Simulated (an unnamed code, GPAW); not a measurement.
# Work function of Ca/Cu(111) at several levels, part 2 of 3

Aim: the work function of both faces of Ca/Cu(111), and its spread over functionals and bases.

GPAW 26.7.0 and the unnamed code; unnamed-code plane waves; slab in vacuum with a dipole correction, relaxation; PAW set soft_1 (the session's first sound run).

So far, upper work function (eV): step 2 (relaxation) 2.63.

## (3) Plane waves, PBE

With the geometry fixed, the planar mean of the potential gives the vacuum level on each side.

This step: GPAW, PAW setups; slab in vacuum (GPAW 26.7.0).

run.py reads:

```python
import json
import numpy as np
from ase import Atoms
from gpaw import GPAW, PW

slab = Atoms(
    ['Cu', 'Cu', 'Cu', 'Cu', 'Cu', 'Cu', 'Cu', 'Cu', 'Cu', 'Cu', 'Cu', 'Cu', 'Cu', 'Cu', 'Cu', 'Cu', 'Ca'],
    positions=[
        [-0.00000, -0.00000, 7.00000],
        [1.27633, 0.73689, 9.08423],
        [2.55266, 1.47378, 11.16847],
        [-0.00000, -0.00000, 13.08233],
        [1.27633, 2.21066, 7.00000],
        [2.55266, 2.94755, 9.08423],
        [3.82898, 3.68444, 11.16847],
        [1.27568, 2.21104, 13.37668],
        [2.55266, -0.00000, 7.00000],
        [3.82898, 0.73689, 9.08423],
        [5.10531, 1.47378, 11.16847],
        [2.55266, -0.00074, 13.37668],
        [3.82898, 2.21066, 7.00000],
        [5.10531, 2.94755, 9.08423],
        [6.38164, 3.68444, 11.16847],
        [3.82963, 2.21104, 13.37668],
        [-0.00000, -0.00000, 15.61839]],
    cell=[[5.10531, 0.0, 0.0], [2.55266, 4.42133, 0.0], [0.0, 0.0, 23.4867]],
    pbc=[True, True, False])

slab.calc = GPAW(mode=PW(400), xc='PBE', kpts={'size': (7, 7, 1), 'gamma': True},
                 occupations={'name': 'fermi-dirac', 'width': 0.1}, nbands='160%',
                 convergence={'density': 1e-05}, maxiter=200,
                 poissonsolver={'dipolelayer': 'xy'},
                 symmetry={'tolerance': 1e-3}, txt='slab.txt')
result = {}
energy = slab.get_potential_energy()
fermi = slab.calc.get_fermi_level()
v = slab.calc.get_electrostatic_potential().mean((0, 1)) - fermi
n = slab.calc.get_pseudo_density().mean((0, 1))
L = slab.cell[2, 2]
z = np.arange(len(v)) * L / len(v)
low, high = slab.positions[:, 2].min(), slab.positions[:, 2].max()
below, above = np.interp([low - 4.8, high + 4.8], z, v)
slopes = [np.interp(x, z, np.gradient(v, z)) for x in (low - 4.8, high + 4.8)]
eps = np.array([[slab.calc.get_eigenvalues(k, s) for k in range(len(slab.calc.get_ibz_k_points()))]
                for s in range(slab.calc.get_number_of_spins())]) - fermi
top, bottom = eps[eps < 0].max(), eps[eps > 0].min()
dipole = slab.get_dipole_moment()[2]
print(f'energy {energy:.4f} eV, Fermi level {fermi:.4f} eV, dipole {dipole:.5f} e A')
print(f'potential 4.8 A off the faces, from the Fermi level: lower {below:.4f} eV, upper {above:.4f} eV')
print(f'slope of the potential there: lower {slopes[0]:.5f}, upper {slopes[1]:.5f} eV/A')
print(f'nearest levels on the mesh: {top:.4f} and {bottom:.4f} eV')
print('magnetic moment', round(slab.get_magnetic_moment(), 3))
result.update(energy=energy, fermi=fermi, dipole=dipole, below=below, above=above, slopes=slopes, edges=[top, bottom],
              z=z.tolist(), v=v.tolist(), n=n.tolist(), positions=slab.positions.tolist(),
              forces=slab.get_forces(apply_constraint=False).tolist(), moments=slab.get_magnetic_moments().tolist())
json.dump(result, open('result.json', 'w'))
```

Command:

```bash
$ OMP_NUM_THREADS=1 OPENBLAS_NUM_THREADS=1 python run.py
```

Output:

```text
energy -55.6710 eV, Fermi level 1.1940 eV, dipole 0.26661 e A
potential 4.8 A off the faces, from the Fermi level: lower 4.7681 eV, upper 2.6254 eV
slope of the potential there: lower -0.00085, upper 0.01117 eV/A
nearest levels on the mesh: -0.0805 and 0.0542 eV
magnetic moment 0.0
```

Numbers from this step:

```
dipole along the normal                    : 0.2666 e·Å
levels nearest the Fermi level on the mesh : -0.08054, 0.05420 eV from the Fermi level
upper work function                        : 2.625 eV
lower work function                        : 4.768 eV
```

The electrostatic potential energy of an electron (without an applied field's), less the Fermi level, planar mean oscillates, so the rows of the table below give means over windows of 2.2 Å about each position, cut where the curve ends. Its maxima inside the range that stand out by 2 % of the span (Å: eV): 1.4: 4.77, 8.1: -0.0925, 10.2: -0.0815, 12.3: 0.00401, 14.6: 1.15. Its minima: 7.0: -19.0, 9.1: -19.1, 11.2: -19.0, 13.3: -18.0, 15.6: -6.07.

Table of electrostatic potential energy of an electron (without an applied field's), less the Fermi level, planar mean by z; means over each step:

z (Å), electrostatic potential energy of an electron (without an applied field's), less the Fermi level, planar mean (eV) and a bar from the least value:
```
     1.10        4.7 ##############################
     3.30        4.8 ##############################
     5.50        2.1 ########################
     7.70       -8.3 #
     9.90       -8.5 
    12.10       -8.2 #
    14.30       -4.9 ########
    16.50       -1.3 ################
    18.70        2.5 #########################
    20.90        2.6 #########################
    23.10        2.7 #########################
```

Pseudo valence density, planar mean against z:

```
z (Å)  pseudo valence density, planar mean (e/Å³)
 0.00                                           0
 0.63                                           0
 1.26                                           0
 1.89                                      5.2e-6
 2.52                                      1.7e-5
 3.15                                      8.5e-5
 3.77                                      4.1e-4
 4.40                                     0.00199
 5.03                                     0.00993
 5.66                                      0.0499
 6.29                                       0.292
 6.92                                        2.32
 7.55                                       0.527
 8.18                                       0.256
 8.81                                        1.44
 9.44                                        1.09
10.07                                       0.246
10.69                                       0.679
11.32                                        2.05
11.95                                       0.296
12.58                                       0.369
13.21                                        2.04
13.84                                       0.595
14.47                                       0.123
15.10                                       0.174
15.73                                       0.397
16.36                                      0.0774
16.99                                      0.0143
17.61                                     0.00679
18.24                                     0.00306
18.87                                     0.00122
19.50                                      4.6e-4
20.13                                      1.7e-4
20.76                                      5.8e-5
21.39                                      2.0e-5
22.02                                      7.0e-6
22.65                                      2.5e-6
23.28                                           0
```

Force by atom:

```csv
atom,x (eV/Å),y (eV/Å),z (eV/Å),size
Cu1,0.000,0.000,-0.048,0.048
Cu2,0.004,0.002,0.016,0.017
Cu3,0.000,0.000,0.326,0.326
Cu4,0.000,0.000,0.045,0.045
Cu5,0.003,-0.002,-0.058,0.058
Cu6,0.000,-0.005,0.016,0.017
Cu7,0.289,-0.167,-0.129,0.358
Cu8,0.001,-0.001,0.040,0.040
Cu9,0.000,0.003,-0.058,0.058
Cu10,-0.004,0.002,0.016,0.017
Cu11,0.000,0.334,-0.129,0.358
Cu12,0.000,0.001,0.040,0.040
Cu13,-0.003,-0.002,-0.058,0.058
Cu14,0.000,0.000,0.022,0.022
Cu15,-0.289,-0.167,-0.129,0.358
Cu16,-0.001,-0.001,0.040,0.040
Ca17,0.000,0.000,0.050,0.050
```

The potential is flat to 0.01 eV/Å where it is read, so the vacuum is wide enough. The geometry is the other program's minimum; here the largest force on a free atom is 0.050 eV/Å.

## (4) Self-consistent run: xc = "vdW-DF2"

The same geometry under vdW-DF2, to see how far the functional moves the levels against the vacuum (the van der Waals functionals take revPBE setups).

run.py: that of step 3 with these lines changed.

```diff
@@ -28,3 +28,3 @@
 
-slab.calc = GPAW(mode=PW(400), xc='PBE', kpts={'size': (7, 7, 1), 'gamma': True},
+slab.calc = GPAW(mode=PW(400), xc='vdW-DF2', kpts={'size': (7, 7, 1), 'gamma': True},
                  occupations={'name': 'fermi-dirac', 'width': 0.1}, nbands='160%',
```

Output:

```text
energy -986.4129 eV, Fermi level 1.0740 eV, dipole 0.26693 e A
potential 4.8 A off the faces, from the Fermi level: lower 5.0906 eV, upper 2.9417 eV
slope of the potential there: lower -0.00203, upper 0.01545 eV/A
nearest levels on the mesh: -0.1068 and 0.0488 eV
magnetic moment 0.0
```

This step gave:

```
dipole along the normal                    : 0.2669 e·Å
levels nearest the Fermi level on the mesh : -0.1068, 0.04878 eV from the Fermi level
upper work function                        : 2.942 eV
lower work function                        : 5.091 eV
```

The electrostatic potential energy of an electron (without an applied field's), less the Fermi level, planar mean oscillates, so the rows of the table below give means over windows of 2.2 Å about each position, cut where the curve ends. Its maxima inside the range that stand out by 2 % of the span (Å: eV): 0.5: 5.09, 8.1: -0.416, 10.2: -0.401, 12.3: -0.312, 14.6: 1.03. Its minima: 7.0: -18.9, 9.1: -19.1, 11.2: -19.0, 13.3: -17.9, 15.6: -6.07.

Electrostatic potential energy of an electron (without an applied field's), less the Fermi level, planar mean against z; means over each step:

| z (Å) | electrostatic potential energy of an electron (without an applied field's), less the Fermi level, planar mean (eV) |
| --- | --- |
| 1.10 | 5.00 |
| 3.30 | 5.07 |
| 5.50 | 2.22 |
| 7.70 | -8.43 |
| 9.90 | -8.67 |
| 12.10 | -8.34 |
| 14.30 | -4.94 |
| 16.50 | -1.17 |
| 18.70 | 2.75 |
| 20.90 | 2.94 |
| 23.10 | 3.03 |

The pseudo valence density, planar mean oscillates, so the rows of the table below give means over windows of 2.1 Å about each position, cut where the curve ends. Its maxima inside the range that stand out by 2 % of the span (Å: e/Å³): 6.9: 2.33, 9.0: 2.37, 11.1: 2.39, 13.4: 2.09, 15.5: 0.401. Its minima: 8.0: 0.238, 10.1: 0.237, 12.2: 0.227, 14.7: 0.0989.

Pseudo valence density, planar mean against z; means over each step:

| z (Å) | pseudo valence density, planar mean (e/Å³) |
| --- | --- |
| 1.05 | 4.6e-6 |
| 3.15 | 3.1e-4 |
| 5.25 | 0.0524 |
| 7.35 | 0.925 |
| 9.45 | 0.931 |
| 11.55 | 0.928 |
| 13.65 | 0.884 |
| 15.75 | 0.196 |
| 17.85 | 0.00691 |
| 19.95 | 3.9e-4 |
| 22.05 | 1.7e-5 |

Force by atom:

| atom | x (eV/Å) | y (eV/Å) | z (eV/Å) | size |
| --- | --- | --- | --- | --- |
| Cu1 | 0.000 | 0.000 | -0.629 | 0.629 |
| Cu2 | 0.005 | 0.003 | 0.031 | 0.032 |
| Cu3 | 0.000 | 0.000 | 0.391 | 0.391 |
| Cu4 | 0.000 | 0.000 | 0.435 | 0.435 |
| Cu5 | 0.005 | -0.003 | -0.646 | 0.646 |
| Cu6 | 0.000 | -0.006 | 0.031 | 0.032 |
| Cu7 | 0.346 | -0.200 | -0.116 | 0.416 |
| Cu8 | 0.006 | -0.004 | 0.524 | 0.524 |
| Cu9 | 0.000 | 0.006 | -0.646 | 0.646 |
| Cu10 | -0.005 | 0.003 | 0.031 | 0.032 |
| Cu11 | 0.000 | 0.400 | -0.116 | 0.416 |
| Cu12 | 0.000 | 0.007 | 0.524 | 0.524 |
| Cu13 | -0.005 | -0.003 | -0.646 | 0.646 |
| Cu14 | 0.000 | 0.000 | 0.048 | 0.048 |
| Cu15 | -0.346 | -0.200 | -0.116 | 0.416 |
| Cu16 | -0.006 | -0.004 | 0.524 | 0.524 |
| Ca17 | 0.000 | 0.000 | 0.390 | 0.390 |

The upper face's work function is 2.942 eV, against 2.625 eV in the first plane-wave PBE run at this geometry.

## (5) Self-consistent run: xc = "revPBE"

The same geometry under revPBE, to see how far the functional moves the levels against the vacuum.

run.py: that of step 4 with these lines changed.

```diff
@@ -28,3 +28,3 @@
 
-slab.calc = GPAW(mode=PW(400), xc='vdW-DF2', kpts={'size': (7, 7, 1), 'gamma': True},
+slab.calc = GPAW(mode=PW(400), xc='revPBE', kpts={'size': (7, 7, 1), 'gamma': True},
                  occupations={'name': 'fermi-dirac', 'width': 0.1}, nbands='160%',
```

Output:

```text
energy -49.4044 eV, Fermi level 1.2982 eV, dipole 0.25486 e A
potential 4.8 A off the faces, from the Fermi level: lower 4.6157 eV, upper 2.5669 eV
slope of the potential there: lower -0.00095, upper 0.01183 eV/A
nearest levels on the mesh: -0.0818 and 0.0465 eV
magnetic moment 0.0
```

Numbers from this step:

```yaml
dipole_along_the_normal: 0.2549 e·Å
levels_nearest_the_fermi_level_on_the_mesh: -0.08183, 0.04647 eV from the Fermi level
upper_work_function: 2.567 eV
lower_work_function: 4.616 eV
```

The upper face's work function is 2.567 eV, against 2.625 eV in the first plane-wave PBE run at this geometry.

## (6) OptPBE vdW: xc = "optPBE-vdW"

The same geometry under optPBE-vdW, to see how far the functional moves the levels against the vacuum (the van der Waals functionals take revPBE setups).

run.py: that of step 5 with these lines changed.

```diff
@@ -28,3 +28,3 @@
 
-slab.calc = GPAW(mode=PW(400), xc='revPBE', kpts={'size': (7, 7, 1), 'gamma': True},
+slab.calc = GPAW(mode=PW(400), xc='optPBE-vdW', kpts={'size': (7, 7, 1), 'gamma': True},
                  occupations={'name': 'fermi-dirac', 'width': 0.1}, nbands='160%',
```

Output:

```text
energy -232.7414 eV, Fermi level 1.1254 eV, dipole 0.26607 e A
potential 4.8 A off the faces, from the Fermi level: lower 4.9184 eV, upper 2.7768 eV
slope of the potential there: lower -0.00132, upper 0.01602 eV/A
nearest levels on the mesh: -0.0949 and 0.0607 eV
magnetic moment 0.0
```

Numbers from this step:

```yaml
dipole_along_the_normal: 0.2661 e·Å
levels_nearest_the_fermi_level_on_the_mesh: -0.09488, 0.06072 eV from the Fermi level
upper_work_function: 2.777 eV
lower_work_function: 4.918 eV
```

The upper face's work function is 2.777 eV, against 2.625 eV in the first plane-wave PBE run at this geometry.

## (7) Real-space grid: mode = "fd"

A real-space grid is a second complete basis, so it checks the plane-wave result.

run.py: that of step 6 with these lines changed.

```diff
@@ -3,3 +3,3 @@
 from ase import Atoms
-from gpaw import GPAW, PW
+from gpaw import GPAW
 
@@ -28,3 +28,3 @@
 
-slab.calc = GPAW(mode=PW(400), xc='optPBE-vdW', kpts={'size': (7, 7, 1), 'gamma': True},
+slab.calc = GPAW(mode='fd', h=0.18, xc='PBE', kpts={'size': (7, 7, 1), 'gamma': True},
                  occupations={'name': 'fermi-dirac', 'width': 0.1}, nbands='160%',
```

Output:

```text
energy -59.9187 eV, Fermi level -3.6928 eV, dipole 0.26635 e A
potential 4.8 A off the faces, from the Fermi level: lower 4.7589 eV, upper 2.6212 eV
slope of the potential there: lower -0.00054, upper 0.01028 eV/A
nearest levels on the mesh: -0.0801 and 0.0569 eV
magnetic moment 0.0
```

Numbers from this step:

```yaml
dipole_along_the_normal: 0.2663 e·Å
levels_nearest_the_fermi_level_on_the_mesh: -0.08013, 0.05692 eV from the Fermi level
upper_work_function: 2.621 eV
lower_work_function: 4.759 eV
```

The electrostatic potential energy of an electron (without an applied field's), less the Fermi level, planar mean oscillates, so the rows of the table below give means over windows of 2.27 Å about each position, cut where the curve ends. Its maxima inside the range that stand out by 2 % of the span (Å: eV): 0.8: 4.76, 8.0: -0.0821, 10.1: -0.0462, 12.2: 0.0105, 14.6: 1.14. Its minima: 7.0: -19.0, 9.1: -19.2, 11.2: -19.0, 13.3: -17.9, 15.7: -6.06.

Table of electrostatic potential energy of an electron (without an applied field's), less the Fermi level, planar mean by z; means over each step:

```
z (Å)  electrostatic potential energy of an electron (without an applied field's), less the Fermi level, planar mean (eV)
 1.14                                                                                                                4.74
 3.41                                                                                                                4.75
 5.68                                                                                                               0.453
 7.95                                                                                                               -8.90
10.22                                                                                                               -8.93
12.49                                                                                                               -8.16
14.76                                                                                                               -2.89
17.03                                                                                                               0.484
19.30                                                                                                                2.56
21.57                                                                                                                2.63
```

The upper face's work function is 2.621 eV, against 2.625 eV in the first plane-wave PBE run at this geometry.

## (8) All levels side by side

The runs compared:

| no. | run | upper work function (eV) | lower work function (eV) |
| --- | --- | --- | --- |
| 1 | pw | 2.625 | 4.768 |
| 2 | vdW DF2 | 2.942 | 5.091 |
| 3 | revPBE | 2.567 | 4.616 |
| 4 | optPBE vdW | 2.777 | 4.918 |
| 5 | fd | 2.621 | 4.759 |

[end of part 2 of 3]

[Logs are printed without paths, hosts, clocks, repeated set-up lines and the standing remarks that a program may print on its own settings, such as how far it seeks lower states.]

[Hosts, paths, dates, database ids (printed as entryN), source tags and the programs' standing remarks are cut or masked in the printed files.]
